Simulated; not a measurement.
## The stack of 1T-SnS2 under 1T-CoBrI, upper layer turned by 180° between two gates

Aim: screening and gap of the neutral stack of 1T-SnS2 under 1T-CoBrI, upper layer turned by 180° between oppositely charged gates.

Calculated with an electronic-structure code; plane-wave DFT, PBEsol-D3(BJ), built-in PAW.

## Step 1: The structure

The cell holds 6 atoms: 2 S, 1 Sn, 1 I, 1 Co and 1 Br. Cell: a = 3.690 Å, b = 3.690 Å, c = 46.228 Å, α = 90.0°, β = 90.0°, γ = 120.0°. Regions: layer 1: 1T-SnS2, 3 atoms (2 S and 1 Sn); layer 2: 1T-CoBrI, 3 atoms (1 I, 1 Co and 1 Br). Vacuum lies along c.

## Step 2: Relaxation

The starting cell is a guess, so the in-plane lattice and the atoms are relaxed first, with the slab cut off from its images along the normal.

File input.yaml:

```yaml
crystal:
  lattice:
    - [3.6901005, 0.0, 0.0]
    - [-1.84505025, 3.1957207755, 0.0]
    - [0.0, 0.0, 46.2278059141]
  atoms:
    - { symbol: S, position: [0.6666666667, 0.3333333333, 0.4174976428] }
    - { symbol: Sn, position: [0.0, 0.0, 0.4371304894] }
    - { symbol: S, position: [0.3333333333, 0.6666666667, 0.4567633359] }
    - { symbol: I, position: [0.6666666667, 0.3333333333, 0.5249041429] }
    - { symbol: Co, position: [0.3333333333, 0.6666666667, 0.5575808023], spin: 3.0 }
    - { symbol: Br, position: [0.0, 0.0, 0.5825023572] }
  periodic: [true, true, false]
magnetization:
  spin_polarized: true
kpoints:
  mp_grid: { grid: [12, 12, 1] }
hamiltonian:
  xc: pbesol
  dispersion: d3bj
scf:
  occupations: { method: fermi_dirac, width: 0.05 }
  convergence: { dr2_threshold: 1.0e-09 }
relax:
  f_tol: 0.004
  max_steps: 90
  cell: {}
output:
  write_potential: true
  write_density: true
  volumetric_format: npy
```

Started as:

```bash
$ dft run input.yaml --threads 4 --pin off --max-ram 12288MiB --backend cpu --events-out ev --progress --plain --runs-dir out
```

Numbers of over 12 decimals in the logs are rounded to 6 here.

The program printed:

```text
Warning: relax.cell: scf.convergence.dr2_threshold = 1e-9 eV is looser than the 1.93087753664e-10 eV advised for a relaxation that steers and ends on the stress (1e-10 eV for each atom of the cell: 6, times the square of relax.cell.stress_2d_tol = 0.05 N/m over 17.6 Å (the atoms' height at the walk's start and 5 Å past either face), 2.836e-2 GPa, over a crystal's default 0.05). What an SCF threshold leaves in a stress goes as its square root, and in the free energy as the threshold itself, and one threshold admits the most on a small cell: [figures from the program's tests cut] Set scf.convergence.dr2_threshold to 1.93087753664e-10 eV or tighter. [rest of the remark cut]
Engine: dft, aarch64-unknown-linux-gnu
Pseudopotentials: kind: paw
Pseudopotential: S, paw, valence charge 6, recommended cutoff 420 eV (normal), S.paw
Pseudopotential: Sn, paw, valence charge 14, recommended cutoff 420 eV (normal), Sn.paw
Pseudopotential: I, paw, valence charge 17, recommended cutoff 420 eV (normal), I.paw
Pseudopotential: Co, paw, valence charge 17, recommended cutoff 420 eV (normal), Co.paw
Pseudopotential: Br, paw, valence charge 7, recommended cutoff 420 eV (normal), Br.paw
Functional definition: PBEsol
  exchange = pbesol_x
  correlation = pbesol_c
Crystal: 6 atoms, lattice volume = 545.143 Å³
Basis set: ecut = 420 eV, 10667 PW (Γ), exchange–correlation on 50×50×640 points (8 copies of the dense FFT grid, shifted against one another)
Bands: 42, of which v1, the nominal top of the filled ones, is band 34 counted from 1 (33 counted from 0)
Symmetry: 6 space group operations
Space group: P3m1 (ITA 156), of the structure as read, at distance tolerance 8.2e-5 Å
Magnetic group: BNS 156.49 (UNI 1279), of the structure as read, at distance tolerance 8.2e-5 Å
k-points: 19 of 144 (time reversal used)
Non-local potential: S, projectors of the file, l = 0: 2, l = 1: 2, l = 2: 2
Non-local potential: Sn, projectors of the file, l = 0: 2, l = 1: 2, l = 2: 2, l = 3: 2
Non-local potential: I, projectors of the file, l = 0: 2, l = 1: 2, l = 2: 2, l = 3: 2
Non-local potential: Co, projectors of the file, l = 0: 3, l = 1: 2, l = 2: 3, l = 3: 1
Non-local potential: Br, projectors of the file, l = 0: 2, l = 1: 2, l = 2: 2
PAW form: soft (Blöchl's): semilocal exchange-correlation on the pseudo side does not see the compensation charge
PAW frozen core: S, regenerated for the run's functional, and the local potential with it (the file was generated under x = pbe(κ = 0.804, μ = 0.219515), c = pbe(β = 0.066725))
PAW frozen core: Sn, regenerated for the run's functional, and the local potential with it (the file was generated under x = pbe(κ = 0.804, μ = 0.219515), c = pbe(β = 0.066725))
PAW frozen core: I, regenerated for the run's functional, and the local potential with it (the file was generated under x = pbe(κ = 0.804, μ = 0.219515), c = pbe(β = 0.066725))
PAW frozen core: Co, regenerated for the run's functional, and the local potential with it (the file was generated under x = pbe(κ = 0.804, μ = 0.219515), c = pbe(β = 0.066725))
PAW frozen core: Br, regenerated for the run's functional, and the local potential with it (the file was generated under x = pbe(κ = 0.804, μ = 0.219515), c = pbe(β = 0.066725))
PAW one-centre angular grid: S, 110 points (default); XC on 64 Gauss nodes
PAW one-centre angular grid: Sn, 590 points (default); XC on 64 Gauss nodes
PAW one-centre angular grid: I, 590 points (default); XC on 64 Gauss nodes
PAW one-centre angular grid: Co, 590 points (default); XC on 64 Gauss nodes
PAW one-centre angular grid: Br, 110 points (default); XC on 64 Gauss nodes
Starting moments: Σ|m| = 3 μB on 1 of 6 sites
Initial wavefunctions: pseudopotential atomic-orbital guess
Functional: x = pbesol(κ = 0.804, μ = 0.123457), c = pbesol(β = 0.046)
SCF iter   1: F=—  HF=-22980.208946 eV  |F-HF|=—  |Δ(HF+E_count)|=         —  Δρ=1.28e-2 (↑1.02e-2 ↓1.28e-2)  dr2=2.61e0  dr2_m=1.52e-1  M=2.992 μB ∫|m|=3.002 μB  β_m=0.30  ethr=3.10e-3  ⟨swp⟩=20.6  Hψ=14044  notcnv=0  defer=13
Mixer restart at iter 1: flushing history
preconditioner: auto → LDOS  [metal: Δε(μ)=0.040 eV  Ē_g=13.186 eV  σ=0.050 eV  W_gap=0.20  n_scr=28 (ndim 8)  ℏωp=11.1 eV  f_vac=0.753  D(μ)=5.48/eV (n_scr^D=18)]
spin=Collinear: LDOS preconditioning applied to the charge; magnetization (m = ρ↑ − ρ↓) channel mixes plain (no charge-response kernel on spin).
SCF iter   2: F=—  HF=-22980.129185 eV  |F-HF|=—  |Δ(HF+E_count)|=   7.98e-2  Δρ=7.76e-3 (↑7.23e-3 ↓7.76e-3)  dr2=5.29e-1  dr2_m=1.12e-1  M=2.959 μB ∫|m|=2.971 μB  β_m=0.43  ethr=3.10e-3  ⟨swp⟩=3.6  Hψ=3094  notcnv=0  defer=74
SCF iter   3: F=—  HF=-22980.561462 eV  |F-HF|=—  |Δ(HF+E_count)|=   4.32e-1  Δρ=6.45e-3 (↑6.45e-3 ↓4.09e-3)  dr2=8.46e-2  dr2_m=1.08e-1  M=2.817 μB ∫|m|=2.839 μB  β_m=0.71  ethr=7.90e-4  ⟨swp⟩=4.2  Hψ=3693  notcnv=0  defer=74
SCF iter   4: F=—  HF=-22980.987041 eV  |F-HF|=—  |Δ(HF+E_count)|=         —  Δρ=2.28e-2 (↑1.96e-2 ↓2.28e-2)  dr2=4.36e-1  dr2_m=2.20e0  M=1.463 μB ∫|m|=1.590 μB  β_m=0.71  ethr=1.26e-4  ⟨swp⟩=4.8  Hψ=4082  notcnv=0  defer=96
SCF iter   5: F=—  HF=-22981.095361 eV  |F-HF|=—  |Δ(HF+E_count)|=   1.08e-1  Δρ=1.46e-2 (↑1.37e-2 ↓1.46e-2)  dr2=6.93e-1  dr2_m=9.68e-1  M=1.045 μB ∫|m|=1.187 μB  β_m=0.86  ethr=1.26e-4  ⟨swp⟩=7.4  Hψ=4957  notcnv=0  defer=99
SCF iter   6: F=—  HF=-22982.042246 eV  |F-HF|=—  |Δ(HF+E_count)|=   9.47e-1  Δρ=8.62e-3 (↑8.62e-3 ↓7.77e-3)  dr2=8.92e0  dr2_m=1.55e-1  M=0.894 μB ∫|m|=1.002 μB  β_m=0.27  ethr=1.26e-4  ⟨swp⟩=9.4  Hψ=6394  notcnv=0  defer=107  recentre
SCF iter   7: F=—  HF=-22980.787114 eV  |F-HF|=—  |Δ(HF+E_count)|=    1.26e0  Δρ=7.14e-3 (↑6.83e-3 ↓7.14e-3)  dr2=8.75e-2  dr2_m=2.05e-1  M=1.005 μB ∫|m|=1.079 μB  β_m=0.57  ethr=1.26e-4  ⟨swp⟩=8.0  Hψ=5989  notcnv=0  defer=55
SCF iter   8: F=—  HF=-22980.995548 eV  |F-HF|=—  |Δ(HF+E_count)|=   2.08e-1  Δρ=8.64e-3 (↑5.63e-3 ↓8.64e-3)  dr2=7.98e-2  dr2_m=2.45e-1  M=1.000 μB ∫|m|=1.041 μB  β_m=0.43  ethr=1.26e-4  ⟨swp⟩=4.5  Hψ=4010  notcnv=0  defer=57
SCF iter   9: F=—  HF=-22980.985765 eV  |F-HF|=—  |Δ(HF+E_count)|=   9.78e-3  Δρ=4.14e-3 (↑2.74e-3 ↓4.14e-3)  dr2=2.72e-2  dr2_m=5.69e-2  M=1.000 μB ∫|m|=1.053 μB  β_m=0.46  ethr=1.19e-4  ⟨swp⟩=2.7  Hψ=2596  notcnv=0  defer=59
SCF iter  10: F=—  HF=-22980.982983 eV  |F-HF|=—  |Δ(HF+E_count)|=   2.78e-3  Δρ=1.44e-3 (↑9.83e-4 ↓1.44e-3)  dr2=5.88e-3  dr2_m=7.02e-3  M=1.000 μB ∫|m|=1.061 μB  β_m=0.49  ethr=4.05e-5  ⟨swp⟩=3.0  Hψ=3035  notcnv=0  defer=59
[...]
relax step   8: F+E_penalty+E_count = -22984.37600994 eV  Δ(F+E_penalty+E_count) = -1.937e-5 eV  max|allowed force component| = 4.409e-3 eV/Å  Δτ_max = 0.0056 Å  P = +0.008 N/m  Ω = 526.397 Å³  energy of the carried Pulay correction = +2.170e-3 eV  fix = [c, alpha, beta]  reactions: c +0.000 N/m  (9 SCF iters, accepted)
[...]
relax step   9: F+E_penalty+E_count = -22984.37600251 eV  Δ(F+E_penalty+E_count) = +7.431e-6 eV  max|allowed force component| = 1.620e-3 eV/Å  Δτ_max = 0.0009 Å  P = -0.003 N/m  Ω = 526.477 Å³  energy of the carried Pulay correction = +2.161e-3 eV  fix = [c, alpha, beta]  reactions: c -0.000 N/m  (6 SCF iters, accepted)
Initial wavefunctions: pseudopotential atomic-orbital guess (no wavefunctions were taken with the density)
iter 1 solved again at ethr=5.83e-7 eV; its pass at ethr=3.10e-3 eV (dr2=3.91e-4 eV) is discarded
SCF iter   1: F=—  HF=-22984.374676 eV  |F-HF|=—  |Δ(HF+E_count)|=         —  Δρ=2.22e-5 (↑2.22e-5 ↓2.14e-5)  dr2=2.57e-6  dr2_m=2.01e-8  M=0.980 μB ∫|m|=1.050 μB  β_m=0.65  ethr=5.83e-7  ⟨swp⟩=5.6  Hψ=19331  notcnv=0
preconditioner: auto → LDOS  [metal: Δε(μ)=0.029 eV  Ē_g=9.236 eV  σ=0.050 eV  W_gap=0.14  n_scr=24 (ndim 8)  ℏωp=10.1 eV  f_vac=0.737  D(μ)=3.03/eV (n_scr^D=14)]
spin=Collinear: LDOS preconditioning applied to the charge; magnetization (m = ρ↑ − ρ↓) channel mixes plain (no charge-response kernel on spin).
SCF iter   2: F=—  HF=-22984.374746 eV  |F-HF|=—  |Δ(HF+E_count)|=   7.08e-5  Δρ=1.09e-5 (↑1.07e-5 ↓1.09e-5)  dr2=1.35e-6  dr2_m=1.46e-9  M=0.980 μB ∫|m|=1.050 μB  β_m=0.61  ethr=3.83e-9  ⟨swp⟩=3.9  Hψ=4058  notcnv=0
SCF iter   3: F=—  HF=-22984.374746 eV  |F-HF|=—  |Δ(HF+E_count)|=   4.12e-7  Δρ=1.84e-6 (↑1.84e-6 ↓1.56e-6)  dr2=2.24e-8  dr2_m=6.89e-9  M=0.980 μB ∫|m|=1.050 μB  β_m=0.61  ethr=2.01e-9  ⟨swp⟩=2.7  Hψ=2572  notcnv=0
SCF iter   4: F=—  HF=-22984.374747 eV  |F-HF|=—  |Δ(HF+E_count)|=   1.14e-6  Δρ=9.94e-7 (↑9.94e-7 ↓5.89e-7)  dr2=2.13e-9  dr2_m=1.51e-9  M=0.980 μB ∫|m|=1.050 μB  β_m=0.71  ethr=3.34e-11  ⟨swp⟩=4.1  Hψ=3850  notcnv=0
SCF iter   5: F=—  HF=-22984.374747 eV  |F-HF|=—  |Δ(HF+E_count)|=   3.20e-7  Δρ=8.88e-7 (↑8.88e-7 ↓3.49e-7)  dr2=4.38e-9  dr2_m=5.20e-10  M=0.980 μB ∫|m|=1.050 μB  β_m=0.71  ethr=3.18e-12  ⟨swp⟩=4.1  Hψ=3734  notcnv=0
SCF iter   6: F=—  HF=-22984.374747 eV  |F-HF|=—  |Δ(HF+E_count)|=   3.48e-8  Δρ=4.93e-7 (↑4.93e-7 ↓1.54e-7)  dr2=1.70e-9  dr2_m=2.11e-10  M=0.980 μB ∫|m|=1.050 μB  β_m=0.59  ethr=3.18e-12  ⟨swp⟩=3.1  Hψ=2861  notcnv=0
SCF iter   7: F=—  HF=-22984.374747 eV  |F-HF|=—  |Δ(HF+E_count)|=   4.49e-9  Δρ=1.78e-7 (↑1.78e-7 ↓5.81e-8)  dr2=3.02e-10  dr2_m=5.15e-11  M=0.980 μB ∫|m|=1.050 μB  β_m=0.67  ethr=2.54e-12  ⟨swp⟩=2.5  Hψ=2704  notcnv=0
SCF iter   8: F=-22984.374747 eV  HF=-22984.374747 eV  |F-HF|=5.09e-11  |Δ(HF+E_count)|=   5.53e-9  Δρ=9.98e-8 (↑9.98e-8 ↓5.91e-8)  dr2=2.66e-10  dr2_m=2.92e-12  M=0.980 μB ∫|m|=1.050 μB  ethr=1.00e-12  ⟨swp⟩=13.0  Hψ=12295  notcnv=0
SCF 10 converged in 8 iterations: F = -22984.374747 eV  dr2 = 2.66e-10
relax step  10: F+E_penalty+E_count = -22984.37474737 eV  Δ(F+E_penalty+E_count) = +1.255e-3 eV  max|allowed force component| = 1.605e-3 eV/Å  Δτ_max = 0.0000 Å  P = -0.039 N/m  Ω = 526.477 Å³  fix = [c, alpha, beta]  reactions: c -0.000 N/m  stress off target by 3.89e-2 N/m on what of the cell is left free  SCF on the basis re-selected at this cell (its energy is not comparable with the rows above)  (8 SCF iters)
basis re-selected at this cell: Δ(F+E_penalty+E_count) = +1.255e-3 eV, ΔP = -0.036 N/m vs the last step (what re-selecting the basis moved, of the pressure what is left beyond the Pulay correction that the steps carried, after the strain that the cell walked since its last selection, with what the two solves' SCF thresholds leave and, on support functions, any second-order correction that the steps lacked; it is no m [...]
WARN: The output density's exchange-correlation potential varies sharply where the density is thin. Do not read a vacuum level from v_tot or v_xc, or from such a field of the output density. On a cell that repeats whose density bears no net charge and no dipole along the vacuum's axis use v_es (v_loc + v_h of the components); under efield.dipole_correction with no amplitude use v_es + v_field, which holds any externa [...]
SCF converged after 8 iterations
Magnetization: 0.9798 μB (33.9899 up, 33.0101 down)
Absolute magnetization: 1.0481 μB (∫|ρ↑−ρ↓|, with the PAW one-centre terms)
Spin contamination: 0.0329 ħ² per cell (⟨S²⟩ above its minimum at these occupations)
Per-site moments (μB) at R_I (Å): [(0.010383, 1.055932), (0.010958, 1.055932), (0.00759857, 1.060473), (0.00938722, 1.046720), (0.816609, 1.021031), (0.036144, 1.021031)]
Free energy (F): -22984.374747 eV
Harris-Foulkes:  -22984.374747 eV  (|F-HF|=5.09e-11)
Internal energy: -22984.349938 eV  (E = F + TS)
E sigma→0 (E₀):  -22984.362343 eV
Entropy (-TS):   -0.024809 eV (-4.135 meV/atom)
Fermi energy:    -5.080709 eV
--- Per-component energies (eV) ---
  E_band       = -1778.695890
  E_kinetic    = 1178.650709
  E_local      = -302483.946948  (includes V_loc(G=0)·N_el)
  E_nonlocal   = 475.649623
  E_hartree    = 150526.787023
  E_xc         = -1115.501269
  E_vxc        = -705.835611  (∫ρ·V_xc dr)
  E_paw        = -13665.939062  (= ΣΔE_a)
  E_vpaw       = -1296.789477  (= ΣTr[D̂ρ^β])
  E_aug_tail   = 0.000102  (compensation charges beyond the density's cutoff)
  E_ewald      = 142100.346619
  E_disp       = -1.498305  (pairwise vdW)
  E_core_change = 1.101570  (= ΣΔE_core)
  E_smearing   = -0.024809  (= −TS)
  E_closure    = -0.000000  (closes the sum)
  Σ components = -22984.374747   (vs F -22984.374747, Δ=0.00e0)
--- Forces (eV/Å), atoms counted from 1 ---
  atom   1  S      0.00000000     0.00000000    -0.00074522
  atom   2  Sn    -0.00000000    -0.00000000    -0.00026219
  atom   3  S      0.00000000    -0.00000000     0.00098917
  atom   4  I     -0.00000000     0.00000000     0.00142360
  atom   5  Co     0.00000000    -0.00000000    -0.00160525
  atom   6  Br     0.00000000     0.00000000     0.00019923
  max |Σ_I F_I| component: 6.63e-7 eV/Å
--- 2D stress c σ (N/m, compression-positive) ---
       -0.038892       0.000000      -0.000000
        0.000000      -0.038892      -0.000000
       -0.000000      -0.000000      -0.000000
  P = ½ c Tr σ = -0.0389 N/m
--- Band table (eV; the first three rows and the last of 38) ---
  k-point 0 ↑: bands = [... 30 lower, -6.6581, -6.6581, -6.2849, -4.4045, -4.4045, -3.9563, -2.8501, -1.2115, ... 4 higher]
  k-point 1 ↑: bands = [... 30 lower, -6.6382, -6.4109, -6.1104, -4.7549, -4.4903, -3.6836, -2.4248, -1.3244, ... 4 higher]
  k-point 2 ↑: bands = [... 30 lower, -6.6476, -6.1992, -5.9922, -5.2481, -4.6632, -3.5912, -1.9018, -0.9128, ... 4 higher]
  k-point 18 ↓: bands = [... 30 lower, -6.0326, -5.7088, -5.6316, -4.7252, -4.1939, -3.9220, -0.9842, -0.5465, ... 4 higher]
  the weakly bound empty levels are not read free of the cell's end (no_gap_told)
--- Relaxed structure (9 steps of the walk, 9 accepted, 1 SCFs on fresh bases) ---
  F+E_penalty+E_count = -22984.37474737 eV   max|allowed force component| = 1.605e-3 eV/Å   (the final SCF, on the basis selected at the relaxed cell)
  cell:  # Å, volume = 526.4772 Å³
    - [3.626376, 0, 0]
    - [-1.813188, 3.140534, 0]
    - [0, 0, 46.2278059141]
  atoms:
    - { symbol: S, position: [0.666667, 0.333333, 0.401563] }
    - { symbol: Sn, position: [-5.953886948453675e-18, 0, 0.433423] }
    - { symbol: S, position: [0.333333, 0.666667, 0.465696] }
    - { symbol: I, position: [0.666667, 0.333333, 0.528370] }
    - { symbol: Co, position: [0.333333, 0.666667, 0.559383] }
    - { symbol: Br, position: [8.739233500236498e-18, 0, 0.587944] }
```

It took 5.4 min on 4 threads of Arm Neoverse V1, shared host; peak memory 1.4 GiB; 21 min of CPU time.

Relaxation path:

```tsv
step	energy less that of the first step (eV)	largest force component (eV/Å)	volume (Å³)
1	0.0000	5.8669	545.14
2	-2.0235	3.6318	553.65
3	-3.0560	1.6363	551.08
4	-3.3403	0.3782	540.81
5	-3.3753	0.2879	535.65
6	-3.3905	0.0654	530.70
7	-3.3935	0.0171	526.26
8	-3.3936	0.0044	526.40
9	-3.3936	0.0016	526.48
10*	-3.3923	0.0016	526.48
```

Relaxation steps marked * repeat the geometry before them on a plane-wave basis chosen anew for their cell, so energy and pressure can jump there.

The run keeps the 6 symmetry operations that it works with, so distortions that break them were not tested.

```tsv
cell as run	before	after	change
a (Å)	3.690	3.626	-1.7 %
b (Å)	3.690	3.626	-1.7 %
```

The atoms that moved most (Å, along periodic axes as changes of fractional coordinates times the final cell, across vacuum about the mean position):

```tsv
atom	dx	dy	dz	length
S1	0.000	0.000	-0.737	0.737
S3	0.000	0.000	0.413	0.413
Br6	0.000	0.000	0.252	0.252
Sn2	0.000	0.000	-0.171	0.171
I4	0.000	0.000	0.160	0.160
Co5	0.000	0.000	0.083	0.083
```

The relaxed structure:

```xyz
6
Lattice="3.6264 0.0000 0.0000 -1.8132 3.1405 0.0000 0.0000 0.0000 46.2278" Properties=species:S:1:pos:R:3
S     1.8132    1.0468   18.5634
Sn    0.0000    0.0000   20.0362
S     0.0000    2.0937   21.5281
I     1.8132    1.0468   24.4254
Co    0.0000    2.0937   25.8591
Br    0.0000    0.0000   27.1794
```

This step gave:

```
energy at zero smearing : -22984.3623 eV
total moment            : 0.9798 μB
site moments            : 0.01038, 0.01096, 0.007599, 0.009387, 0.8166, 0.03614 μB
```

Site moment by atom:

```tsv
atom	site moment (μB)
S1	0.010
Sn2	0.011
S3	0.008
I4	0.009
Co5	0.817
Br6	0.036
```

The lattice constant a goes from 3.690 to 3.626 Å.

(Part 1 of 3 ends here.)

[Logs are printed without paths, hosts, clocks, repeated set-up lines and the standing remarks that a program may print on its own settings, such as how far it seeks lower states.]

[Hosts, paths, dates, database ids (printed as entryN), source tags and the programs' standing remarks are cut or masked in the printed files.]

[Maps of the electrostatic potential energy from the program leave out the sawtooth potential of an applied field or a dipole correction, so their vacuum need not be flat; planar profiles and work functions include it.]
